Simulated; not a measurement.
# TeWS monolayer, Janus under uniaxial strain along a, the zigzag direction, with the width clamped, part 2 of 2

Aim: how do the optical modes of TeWS monolayer, Janus shift and split under this strain?

DFT PBEsol, scalar-relativistic, plane waves, PAW; PAW set soft_1.

So far, highest optical mode at the zone centre (no LO-TO term) (cm⁻¹): step 5 (modes at rest) 396.

**7. Modes of this member: uniaxial strain of +5 % along a, the zigzag direction, with the width clamped**

The zone-centre modes follow for uniaxial strain of +5 % along a, the zigzag direction, with the width clamped.

input.yaml

```yaml
crystal:
  lattice:
    - [3.482253733, 0.0, 0.0]
    - [-1.7411268665, 2.8721144715, 0.0]
    - [0.0, 0.0, 30.4]
  atoms:
    - { symbol: W, position: [0.3308680189, 0.6617360379, 0.3325095543] }
    - { symbol: S, position: [0.6680696293, 0.3361392587, 0.3800633114] }
    - { symbol: Te, position: [0.6677290184, 0.3354580367, 0.2709797656] }
  periodic: [true, true, false]
kpoints:
  mp_grid: { grid: [9, 9, 1] }
hamiltonian:
  xc: pbesol
  pseudopotentials: { kind: paw, paw: { folder: soft_1 }, xc_functional: pbe }
scf:
  occupations: { method: fixed }
output:
  eigenvalues: true
phonons:
  method: dfpt
```

The run is started by

```console
$ dft run input.yaml --threads 4 --pin off --max-ram 16384MiB --backend cpu --events-out ev --progress --plain --runs-dir out
```

Numbers of over 12 decimals in the logs are rounded to 6 here.

Output:

```text
zone centre: on kpoints.mp_grid the ground state, and the responses unless they are solved on pairs of k-points, stand on 25 of the mesh's 81 k-points, reduced under 2 symmetry operations, with k and −k counted as one. Each operation leaves every solved displacement unchanged or reverses it
[...]
Crystal: 3 atoms, lattice volume = 304.044 Å³
Basis set: ecut = 420 eV, 5941 PW (Γ), exchange–correlation on 48×48×432 points (8 copies of the dense FFT grid, shifted against one another)
Bands: 22, of which v1, the nominal top of the filled ones, is band 18 counted from 1 (17 counted from 0)
Symmetry: 2 space group operations
k-points: 25 of 81 (time reversal used)
[...]
SCF iter   1: F=—  HF=-18045.715679 eV  |F-HF|=—  |Δ(HF+E_count)|=         —  Δρ=1.67e-2  dr2=2.99e0  ethr=3.10e-3  ⟨swp⟩=7.8  Hψ=3349  notcnv=0  defer=47
[...]
SCF iter  14: F=-18045.223509 eV  HF=-18045.223509 eV  |F-HF|=2.91e-11  |Δ(HF+E_count)|=  3.64e-12  Δρ=4.05e-8  dr2=9.58e-12  ethr=1.00e-12  ⟨swp⟩=21.7  Hψ=5968  notcnv=0
SCF 1 converged in 14 iterations: F = -18045.223509 eV  dr2 = 9.58e-12
[...]
SCF converged after 14 iterations
Free energy (F): -18045.223509 eV
[...]
Internal energy: -18045.223509 eV  (E = F + TS)
E sigma→0 (E₀):  -18045.223509 eV
Fermi energy:    -4.934224 eV
[...]
--- Band table (eV; the first three rows and the last of 25) ---
  k-point 0: bands = [... 14 lower, -7.6367, -6.4220, -6.0477, -4.9342, -2.6344 (-2.6344°), -2.3714 (-2.3714°), -1.8542, -1.3995]
  k-point 1: bands = [... 14 lower, -7.5392, -6.6164, -6.3425, -5.0429, -2.6287, -2.5809, -2.2362, -1.9421]
  k-point 2: bands = [... 14 lower, -8.0698, -6.8312, -6.8009, -5.5688, -3.3422, -2.9847, -2.3642, -1.5664]
  k-point 24: bands = [... 14 lower, -8.4548, -8.1019, -6.9002, -5.6895, -3.5842, -3.3442, -2.1060, -1.2216]
  ° read free of the cell's end (the report's vacuum.weakly_bound_levels)
[...]
ASR residual: 4.319e-5 → 0.000e0 eV/Å²; symmetrization residual: 1.152e-5 eV/Å²
  ASR residual per site (eV/Å²): 7.88e-6 4.32e-5 1.26e-5
  Γ frequencies (cm⁻¹): 0.00 0.00 0.00 150.98 153.43 217.26 303.11 312.35 384.65
[...]
```

Run time: 42 s. Hardware: 4 threads of Arm Neoverse V2, shared host; peak memory 1.1 GiB; 2.6 min of CPU time.

Numbers from this step:

- sum-rule residual before enforcement: 4.32e-5 eV/Å²
- point group: m
- highest optical mode at the zone centre (no LO-TO term): 384.6 cm⁻¹
- lowest optical zone-centre mode: 151.0 cm⁻¹

Without the LO-TO term. Patterns of degenerate modes are one choice out of their space. The modes at Γ (shares of kinetic energy by element, %):

```tsv
mode	frequency (cm⁻¹)	symmetry	W %	S %	Te %
1	0.0	acoustic	54	9	37
2	0.0	acoustic	54	9	37
3	0.0	acoustic	54	9	37
4	151.0	A''	27	11	62
5	153.4	A'	27	11	62
6	217.3	A'	31	6	63
7	303.1	A''	20	80	1
8	312.4	A'	20	79	1
9	384.6	A'	15	85	0
```

The lowest optical mode is real, 151 cm⁻¹, and the highest lies at 384.6 cm⁻¹.

Between step 5 and this run (strain 5 %) the value for the highest optical mode at the zone centre (no LO-TO term) moves from 396 cm⁻¹ to 385 cm⁻¹ (-3 %).

**8. Relaxation of a member: uniaxial strain of -3 % along a, the zigzag direction, with the width clamped**

The cell takes a uniaxial strain of -3 % along a, the zigzag direction, with the width clamped. The cell is held, and the atoms relax in it.

input.yaml, the sections that differ from step 7:

```yaml
crystal:
  lattice:
    - [3.2169391627, 0.0, 0.0]
    - [-1.6084695814, 2.8721144715, 0.0]
    - [0.0, 0.0, 30.4]
  atoms:
    - { symbol: W, position: [0.3343065115, 0.668613023, 0.3325655645] }
    - { symbol: S, position: [0.6660557171, 0.3321114342, 0.3815722137] }
    - { symbol: Te, position: [0.6663044381, 0.3326088761, 0.2694148533] }
  periodic: [true, true, false]
scf:
  occupations: { method: gaussian, width: 0.02 }
output:
  forces: true
  stress: true
  eigenvalues: true
relax:
  adjacent_minimum: "off"
  f_tol: 0.001
  max_steps: 60
# kpoints, hamiltonian: as in step 7
# phonons: removed
```

Output:

```text
[...]
Crystal: 3 atoms, lattice volume = 280.878 Å³
Basis set: ecut = 420 eV, 5577 PW (Γ), exchange–correlation on 48×48×432 points (8 copies of the dense FFT grid, shifted against one another)
Bands: 22, of which v1, the nominal top of the filled ones, is band 18 counted from 1 (17 counted from 0)
Symmetry: 2 space group operations
[...]
--- Relaxed structure (5 steps of the walk, 4 accepted, 0 SCFs on fresh bases) ---
  F+E_penalty+E_count = -18045.26731665 eV   max|allowed force component| = 2.997e-4 eV/Å
  cell:  # Å, volume = 280.8783 Å³
    - [3.2169391627, 2.8001553741492858e-11, 0.0]
    - [-1.608469581375, 2.872114, 0.0]
    - [0.0, 0.0, 30.4]
  atoms:
    - { symbol: W, position: [0.334793, 0.669585, 0.332578] }
    - { symbol: S, position: [0.665738, 0.331477, 0.381788] }
    - { symbol: Te, position: [0.666136, 0.332271, 0.269187] }
[key lines of the parts left out:]
SCF converged after 3 iterations
Free energy (F): -18045.267317 eV
Fermi energy:    -4.452500 eV
P = ½ c Tr σ = 2.4637 N/m
```

Run time: 20 s. Hardware: 4 threads; peak memory 0.63 GiB; 75 s of CPU time.

Relaxation path:

```tsv
step	energy less that of the first step (eV)	largest force component (eV/Å)
1	0.0000	0.1164
2	0.0027	0.2990
3	-0.0009	0.0165
4	-0.0010	0.0003
5	-0.0010	0.0003
```

Relaxation step 2 was tried and not accepted.

Forces are held to the 2 operations that the run works with; a distortion that breaks them can't arise in this run.

Final coordinates:

```cif
data_structure
_symmetry_space_group_name_H-M 'P 1'
_symmetry_Int_Tables_number 1
_cell_length_a 3.2169
_cell_length_b 3.2918
_cell_length_c 30.4000
_cell_angle_alpha 90.000
_cell_angle_beta 90.000
_cell_angle_gamma 119.250
_cell_volume 280.88
loop_
_atom_site_label
_atom_site_type_symbol
_atom_site_fract_x
_atom_site_fract_y
_atom_site_fract_z
_atom_site_occupancy
W1 W 0.33479 0.66959 0.33258 1
S2 S 0.66574 0.33148 0.38179 1
Te3 Te 0.66614 0.33227 0.26919 1
```

This step gave:

- gap on the k-mesh: 1.491 eV
- area per atom: 3.08 Å²

The largest force component left is 0.30 meV/Å.

**9. Modes of this member: uniaxial strain of -3 % along a, the zigzag direction, with the width clamped**

The zone-centre modes follow for uniaxial strain of -3 % along a, the zigzag direction, with the width clamped.

input.yaml, the sections that differ from step 8:

```yaml
crystal:
  lattice:
    - [3.2169391627, 0.0, 0.0]
    - [-1.6084695814, 2.8721144715, 0.0]
    - [0.0, 0.0, 30.4]
  atoms:
    - { symbol: W, position: [0.3347926205, 0.6695852409, 0.3325783038] }
    - { symbol: S, position: [0.6657383675, 0.3314767351, 0.3817878197] }
    - { symbol: Te, position: [0.6661356786, 0.3322713573, 0.2691865079] }
  periodic: [true, true, false]
scf:
  occupations: { method: fixed }
output:
  eigenvalues: true
phonons:
  method: dfpt
# kpoints, hamiltonian: as in step 8
# relax: removed
```

Output:

```text
[...]
Crystal: 3 atoms, lattice volume = 280.878 Å³
Basis set: ecut = 420 eV, 5577 PW (Γ), exchange–correlation on 48×48×432 points (8 copies of the dense FFT grid, shifted against one another)
Bands: 22, of which v1, the nominal top of the filled ones, is band 18 counted from 1 (17 counted from 0)
Symmetry: 2 space group operations
k-points: 25 of 81 (time reversal used)
[...]
k-point 2: bands = [... 14 lower, -7.5825, -7.0806, -5.8528, -5.7543, -3.4578, -2.1827, -2.0489, -0.8631]
  k-point 24: bands = [... 14 lower, -8.6416, -7.8250, -6.8667, -5.7113, -3.6748, -2.1978, -2.0703, -0.7281]
  ° read free of the cell's end (the report's vacuum.weakly_bound_levels)
[...]
ASR residual: 4.616e-5 → 0.000e0 eV/Å²; symmetrization residual: 2.556e-5 eV/Å²
  ASR residual per site (eV/Å²): 4.13e-5 2.13e-5 4.62e-5
  Γ frequencies (cm⁻¹): 0.00 0.00 0.00 152.01 153.61 218.24 320.55 327.04 403.22
[...]
[key lines of the parts left out:]
SCF converged after 14 iterations
Free energy (F): -18045.267317 eV
Fermi energy:    -5.197763 eV
```

The job ended after 40 s (4 threads; peak memory 1 GiB; 2.5 min of CPU time).

Numbers from this step:

| Quantity | Value |
| --- | --- |
| sum-rule residual before enforcement | 4.62e-5 eV/Å² |
| highest optical mode at the zone centre (no LO-TO term) | 403.2 cm⁻¹ |
| lowest optical zone-centre mode | 152.0 cm⁻¹ |

Without the LO-TO term. Patterns of degenerate modes are one choice out of their space. The modes at Γ (shares of kinetic energy by element, %):

```tsv
mode	frequency (cm⁻¹)	symmetry	W %	S %	Te %
1	0.0	acoustic	54	9	37
2	0.0	acoustic	54	9	37
3	0.0	acoustic	54	9	37
4	152.0	A'	27	11	62
5	153.6	A''	27	11	62
6	218.2	A'	31	7	63
7	320.6	A'	19	80	1
8	327.0	A''	19	80	1
9	403.2	A'	16	84	0
```

The lowest optical mode is real, 152 cm⁻¹, and the highest lies at 403.2 cm⁻¹.

**10. The series together**

The members are set side by side, also those not shown above.

Energies are extrapolated to zero smearing, and E0 is that at rest; the cell is clamped and the atoms are relaxed. State of the crystal along the series:

```tsv
strain (%)	E - E0 (meV/atom)	gap on mesh (eV)
-3	12.3	1.491
-2	5.294	1.465
-1	1.281	1.441
0	0	1.39
1	1.207	1.278
2	4.691	1.169
3	10.25	1.063
4	17.71	0.9602
5	26.9	0.8615
```

Optical modes are counted from below at rest and tracked from member to member by their patterns, and modes that stay within 0.3 cm⁻¹ of each other stand once; labels, where given, are those at rest, then, where named, those of the strained cell; the cell is clamped and the atoms are relaxed. Optical modes along the series:

```tsv
strain (%)	optical mode 1 E to A'' single part (cm⁻¹)	optical mode 2 E to A' single part (cm⁻¹)	optical mode 3 A1 to A' (cm⁻¹)	optical mode 4 E to A'' single part (cm⁻¹)	optical mode 5 E to A' single part (cm⁻¹)	optical mode 6 A1 to A' (cm⁻¹)
-3	153.6	152	218.2	327	320.6	403.2
-2	153.6	152.5	218.2	324.6	320.3	400.8
-1	153.4	152.9	218.1	321.9	319.8	398.5
0	153.2	153.2	218	319.2	319.2	396.1
1	152.9	153.5	217.9	316.2	318.3	393.7
2	152.6	153.6	217.7	313.1	317.2	391.4
3	152.1	153.6	217.6	309.9	315.8	389.1
4	151.6	153.6	217.4	306.6	314.2	386.8
5	151	153.4	217.3	303.1	312.4	384.6
```

Value and slope at zero strain of a cubic (a lower polynomial where under five rows exist) through the rows within 2 % of rest. Slopes at rest:

```tsv
mode	frequency (cm⁻¹)	shift per percent of strain (cm⁻¹)
optical mode 1 E to A'' single part	153.2	-0.25
optical mode 2 E to A' single part	153.2	0.28
optical mode 3 A1 to A'	218	-0.11
optical mode 4 E to A'' single part	319.2	-2.88
optical mode 5 E to A' single part	319.2	-0.77
optical mode 6 A1 to A'	396.1	-2.37
```

**11. What came out**

| Quantity | Value |
| --- | --- |
| members | 9 |
| highest optical mode at the zone centre (no LO-TO term), at rest | 396.1 cm⁻¹ |
| optical mode 3 A1 to A', shift per percent | -0.11 cm⁻¹ |
| optical mode 4 E to A'' single part, shift per percent | -2.88 cm⁻¹ |
| optical mode 5 E to A' single part, shift per percent | -0.77 cm⁻¹ |
| optical mode 6 A1 to A', shift per percent | -2.37 cm⁻¹ |

The strain lowers the symmetry: the level at 319.2 cm⁻¹ splits, into 303.1 and 312.4 cm⁻¹ at +5 %. Within 2 % of rest optical mode 5 E to A' single part bends away from a straight line, so a single slope holds only near rest. The fastest shift in the table of slopes is -2.9 cm⁻¹ for each percent (optical mode 4 E to A'' single part). The width is clamped, so the contraction across the strain that a free sheet shows is left out. These are harmonic frequencies at zero temperature: anharmonic shifts, linewidths and thermal expansion are left out. Spin-orbit coupling is left out, which can matter for the heavy elements here. The starting cell was built on a prototype and not taken from a measurement. The PAW files were made for PBE; the program adapts parts of them to the functional of the run, but their partial waves stay those of PBE, an approximation that was not tested in this session. Only the zone centre was solved, so an instability at another wavevector cannot show here. In a sheet the LO-TO splitting vanishes at the zone centre, so no such term is missing here.

[Logs are printed without paths, hosts, clocks, repeated set-up lines and the standing remarks that a program may print on its own settings, such as how far it seeks lower states.]

[Hosts, paths, dates, database ids (printed as entryN), source tags and the programs' standing remarks are cut or masked in the printed files.]
